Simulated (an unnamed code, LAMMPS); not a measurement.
# Glassy 29TiO2-71Al2O3 (mol %) (137 atoms): where an added charge goes, part 2 of 5

Aim: add and remove one electron in glassy 29TiO2-71Al2O3 (mol %) (137 atoms), with atoms held and relaxed, and read trapping energy and localisation.

unnamed code; Kohn-Sham DFT, RPBE, PAW (set soft_1), plane waves.

The cell: 9 Ti, 44 Al and 84 O. The quench rate of 100 K/ps is orders of magnitude faster than experiment. The starting topology of bonds comes from the classical model. The Brillouin zone is sampled at Γ only, in a cell whose shortest periodic width is 11 Å.

So far. Step 2 (Single point at the start): The r.m.s. force at the start is 1.1 eV/Å. Step 3 (Relaxation): The relaxation converged after 9 steps, 9.82 eV below its start, with a largest force component of 0.035 eV/Å.

## Step 4: Single point at the relaxed geometry

The electronic structure is read at the final geometry, in a run of its own.

Input file input.yaml:

```yaml
crystal:
  lattice:
    - [11.46846, 0.0, 0.0]
    - [0.0, 11.46846, 0.0]
    - [0.0, 0.0, 11.46846]
  atoms:
    - { symbol: Ti, position: [0.40764, 0.88998, 0.32567] }
    - { symbol: Ti, position: [0.17833, 0.73801, 0.57733] }
    - { symbol: Ti, position: [0.13126, 0.5151, 0.15743] }
    - { symbol: Ti, position: [0.73821, 0.09315, 0.94537] }
    - { symbol: Ti, position: [0.78902, 0.2893, 0.18347] }
    - { symbol: Ti, position: [0.05118, 0.1549, 0.1062] }
    [... 125 atom lines left out ...]
    - { symbol: O, position: [0.45171, 0.05433, 0.63074] }
    - { symbol: O, position: [0.49544, 0.93433, 0.19894] }
    - { symbol: O, position: [0.80262, 0.40859, 0.30379] }
    - { symbol: O, position: [0.55578, 0.24424, 0.45359] }
    - { symbol: O, position: [0.60451, 0.44229, 0.61023] }
    - { symbol: O, position: [0.07423, 0.41609, 0.03197] }
kpoints:
  mp_grid: { grid: [1, 1, 1] }
hamiltonian:
  xc: rpbe
  pseudopotentials: { kind: paw, paw: { folder: soft_1 } }
scf:
  occupations: { method: fixed }
output:
  forces: true
  stress: true
  populations: true
  dos:
    method: { smearing: { sigma: 0.15 } }
    de: 0.1
    projected: { site_lists: { Al: [Al], O: [O], Ti: [Ti] } }
  eigenvalues: true
  write_density: true
  write_potential: true
  volumetric_format: npy
  elf: true
```

On the command line:

```sh
$ dft run input.yaml --threads 4 --pin off --max-ram 8192MiB --backend cpu --events-out ev --progress --plain --runs-dir out
```

Numbers of over 12 decimals in the logs are rounded to 6 here.

The program printed:

```text
[...]
Crystal: 137 atoms, lattice volume = 1508.396 Å³
Basis set: ecut = 420 eV, 29423 PW (Γ), exchange–correlation on 160×160×160 points (8 copies of the dense FFT grid, shifted against one another)
Bands: 509, of which v1, the nominal top of the filled ones, is band 372 counted from 1 (371 counted from 0)
Symmetry: 1 space group operations
[...]
k-points: 1
[...]
SCF iter   1: F=—  HF=-94369.109072 eV  |F-HF|=—  |Δ(HF+E_count)|=         —  Δρ=1.16e-1  dr2=2.72e2  ethr=3.10e-3  ⟨swp⟩=4.0  Hψ=1669  notcnv=0  defer=131
[...]
SCF iter  17: F=-94303.172105 eV  HF=-94303.172105 eV  |F-HF|=5.44e-9  |Δ(HF+E_count)|=   4.53e-8  Δρ=1.49e-6  dr2=3.41e-8  ethr=1.34e-11  ⟨swp⟩=18.0  Hψ=4296  notcnv=0
SCF 1 converged in 17 iterations: F = -94303.172105 eV  dr2 = 3.41e-8
[...]
SCF converged after 17 iterations
Free energy (F): -94303.172105 eV
[...]
Internal energy: -94303.172105 eV  (E = F + TS)
E sigma→0 (E₀):  -94303.172105 eV
Fermi energy:    6.097287 eV
[...]
--- Forces (eV/Å), atoms counted from 1 ---
  atom   1  Ti    -0.00764605     0.00472112    -0.00054722
  atom   2  Ti     0.02212669    -0.00330671    -0.00866166
  atom   3  Ti     0.02816358    -0.00557838     0.00537921
  atom   4  Ti    -0.00820039    -0.00966965    -0.00351215
  atom   5  Ti    -0.01256586     0.00654400    -0.00662393
  atom   6  Ti     0.00693103    -0.00926821    -0.01273739
  atom   7  Ti    -0.02406502    -0.01355245    -0.03084536
  atom   8  Ti    -0.01293790    -0.00394875     0.03392649
  atom   9  Ti     0.01253934    -0.01009778     0.00681248
  atom  10  Al     0.00315824     0.00042718     0.00282630
  atom  11  Al     0.00331330     0.01761297    -0.00390327
  atom  12  Al    -0.00377554     0.00589835     0.00173123
  atom  13  Al    -0.00146615    -0.00230045    -0.00216731
  atom  14  Al     0.00413399     0.00189394    -0.00013924
[...]
atom 136  O      0.01107898     0.01241387    -0.01097661
  atom 137  O      0.00125825    -0.00444735     0.00822114
  max |Σ_I F_I| component: 4.68e-5 eV/Å
--- Stress (GPa, compression-positive) ---
        9.415500       0.642200      -0.695262
        0.642209      12.196638       0.672487
       -0.695276       0.672494      10.838815
  P = ⅓ Tr σ = 10.8170 GPa (108.170 kbar)
--- Band table (eV) ---
[...]
--- Löwdin populations: 137 sites ---
  site symbol       q [e]
     0     Ti     10.5434
     1     Ti     10.5502
     2     Ti     10.4869
[...]
136      O      6.7738
  spilling = 0.006940 (of n_electrons = 744.000000)
```

It took 29 s on 4 threads of AMD EPYC 9R14 (Zen 4), shared host; peak memory 2.4 GiB.

Read from the output:

- free energy: -94303.1721 eV
- free energy per atom: -688.3443 eV/atom
- SCF cycles: 17
- pressure: 10.82 GPa
- r.m.s. force component: 0.00692 eV/Å
- longest force: 0.0466 eV/Å
- Fermi energy: 6.097 eV
- gap (highest filled to lowest empty level): 2.455 eV
- spilling of the projection: 0.00694

Löwdin charges by element and coordination (they lack the spilled electrons, 0.038 e an atom on average):

```
element  coordination  atoms  mean charge (e)  spread   least    most
     Al           all     44             1.34   0.035    1.27    1.43
     Al             4     26             1.36  0.0267    1.30    1.43
     Al             5     15             1.32  0.0247    1.28    1.36
     Al             6      3             1.29  0.0124    1.27    1.30
      O           all     84           -0.799  0.0702  -0.891  -0.575
      O             2     17           -0.723  0.0944  -0.891  -0.575
      O             3     62           -0.818  0.0472  -0.873  -0.690
      O             4      5           -0.827  0.0092  -0.840  -0.812
     Ti           all      9             1.47  0.0294    1.44    1.52
     Ti             4      2             1.46  0.0067    1.45    1.46
     Ti             5      7             1.48  0.0314    1.44    1.52
```

Density of states as counts of states in windows of 1 eV (from the Fermi level), total and the larger projections:

```
from (eV)  to (eV)  total   O p  Ti d  Al p
      -14       -8    0.0   0.0   0.0   0.0
       -8       -7    3.0   2.3   0.0   0.2
       -7       -6   38.1  28.7   0.6   2.5
       -6       -5   55.3  42.2   1.5   5.9
       -5       -4   76.6  60.8   3.5   8.2
       -4       -3   95.6  79.9   5.9   6.0
       -3       -2   97.4  86.9   4.0   3.6
       -2       -1   98.1  91.5   2.5   1.8
       -1        0   38.6  36.8   0.5   0.6
        0        1    1.2   1.1   0.0   0.0
        1        2    0.0   0.0   0.0   0.0
        2        3    9.9   1.1   8.3   0.2
        3        4   33.1   5.0  25.1   0.7
        4        5   29.0   5.3  19.3   0.9
```

With fixed occupations the program's Fermi level is the highest filled level; weight inside the gap is the broadening of levels at its edges.

Between -26 and -14 eV lie 168 more states.

The stored curve holds about 672 of the 744 electrons; the rest, give or take the few that broadening carries across the Fermi level, lie in deeper levels below its range.

The levels nearest the highest filled one (over half full), pooled over k-points and spins:

```
level less the highest filled one (eV)  occupation
                                -0.660           2
                                -0.611           2
                                -0.488           2
                                -0.397           2
                                -0.321           2
                                     0           2
                                  2.45           0
                                  2.65           0
                                  2.86           0
                                  2.88           0
                                  2.95           0
                                  2.95           0
```

Valence density in the bc plane at fractional x = 0.391, with atoms of Ti and Al and O within 0.2 Å of it. It is the smooth field of the valence electrons, not physical close to the nuclei.

Ten steps, logarithmic in the rise over the least value, from '_' (0.01 × 1e0 e/Å³) to '@' (9.72 × 1e0 e/Å³), each cell a mean:
```
..::::::::..__....::::......__........::--==--::....::--==--::::
..........::::::::::........::::::..__....::........::--==--::..
________..::====--::....--==++++--::....::------::....::::::..__
________..--==++==--::::==##%%##++--::--++####**==::..__........
..______..::======--::::++##%%%%++::::--++%%@@%%++--......::::..
....____....::::::::..::--==++==--....::==####**==::::::::::::::
..::......__......::::::::......______..::--==--::....::........
--====--..____..--++**++--..______________....................::
==++++==::____::++##%%##++::______________..__________........::
--====--..____::==##%%##==::____________......________........::
::::::..______..::==++==--..__________..::::....______..........
________________....::::::::::......::----::..__________....____
____________________..::--==++==--==**%%##++::________........__
____________________..::==##%%%%++++%%@@@@##--::........::::....
..__________________..::==##%%%%++==##%%%%**++++==--::++**++--..
....__________..........::==++++--::::====++##%%##++++%%@@@@**--
..__________..--====--::....::....____..::++%%@@%%++++%%@@@@**--
..________..--**%%%%**--::..____________..--++**++--::==**++--..
..________..--**%%@@##==::........________....::::......::::::..
..__________::==++**++--::::::::....__________________..::::::::
....::::........::::::::..::::::..____..::--::::..__....::::::..
..::------::..........::::::::....__..--**##**==::..__........__
..::------::......::::::::....____..::++##@@%%++--......::::..__
::::::::::..____..::::::....______..::==**####==::....::----::..
```
Columns run along b (11.5 Å), rows up along c (11.5 Å). Atoms in or near the plane, at fractional coordinates: Ti at (0.89, 0.33), Ti at (0.61, 0.43), Al at (0.58, 0.91), Al at (0.98, 0.07), Al at (0.20, 0.99), O at (0.73, 0.32), O at (0.32, 0.62), O at (0.69, 0.80), O at (0.67, 0.05), O at (0.45, 0.40), O at (0.28, 0.23), O at (0.45, 0.82).

ELF in the bc plane at fractional x = 0.391, with atoms of Ti and Al and O within 0.2 Å of it. It is the smooth field of the valence electrons, not physical close to the nuclei.

Ten even steps from '_' (0.00) to '@' (0.84), each cell a mean:
```
..------::________......______..____..==##%%**--____--**####==..
__::::::....--::....______::==++--______..::..____..--##%%**--..
________..++####==::__..==##%%@@%%::____==****++--....::==--..__
..______::**%%@@%%++..--%%@@##%%@@**..==@@@@%%@@%%--______......
::______..==##%%@@**..==@@@@##@@@@++..++@@##==%%@@++____..::====
..________..--====::..::++%%@@@@##::__==%%@@@@@@**::..::....::--
..::::::________..--==--..::--==--____::++%%%%**::..::--..__....
**####++::____::**%%@@%%**::______________..::..____......____::
@@@@@@%%==____++@@@@**@@@@**..____________..________________..++
%%@@@@##==____++@@@@##@@%%++..________..::::::______________..==
--++**==::____--**%%%%##++::__________....::::..______..______..
__....__________..----::::::--==..____........__________________
______________________::**%%@@%%++::**%%##==____________..::..__
______________________==%%@@##%%##--##%%%%##..::::..____......__
....__________________--%%@@##%%%%--**%%##==++%%%%++..==**==..__
..::..________....::....==%%@@@@##::..::::**%%##%%##--%%%%%%**..
......______--**%%%%**::..::==--::______==@@%%**%%##::##%%%%**..
__________::##@@%%##@@##::______________--##@@@@@@**..--++==..__
..________::##@@##**@@%%--....____________..--++==..______....::
..__....____--%%@@@@%%==....::....____________________......::::
__::==++==..__::====--..__::--::..____::++**++==..____..........
__--******++::__..........::--::____::##@@@@@@%%++..__....______
__..----====..__::------::....____..++@@%%++%%@@**..__..::::____
..::::....______..------::..______..++%%@@%%@@%%--__..==****--__
```
Columns run along b (11.5 Å), rows up along c (11.5 Å). Atoms in or near the plane, at fractional coordinates: Ti at (0.89, 0.33), Ti at (0.61, 0.43), Al at (0.58, 0.91), Al at (0.98, 0.07), Al at (0.20, 0.99), O at (0.73, 0.32), O at (0.32, 0.62), O at (0.69, 0.80), O at (0.67, 0.05), O at (0.45, 0.40), O at (0.28, 0.23), O at (0.45, 0.82).

The highest filled and lowest empty levels differ by 2.45 eV (at Γ alone); a semilocal functional tends to put such gaps too low. In a disordered cell it changes from sample to sample, and tail or defect levels can set it. Mean Löwdin charges: Al +1.34, O -0.80, Ti +1.47 e (they miss 0.69 % of the electrons, so they add up to more than the cell's charge). The largest share in the top eV of filled states is O p (96 % of the projected weight), and in the lowest eV of empty states Ti d (83 % of the projected weight).

(Part 2 of 5 ends here.)

[Logs are printed without paths, hosts, clocks, repeated set-up lines and the standing remarks that a program may print on its own settings, such as how far it seeks lower states.]

[Hosts, paths, dates, database ids (printed as entryN), source tags and the programs' standing remarks are cut or masked in the printed files.]
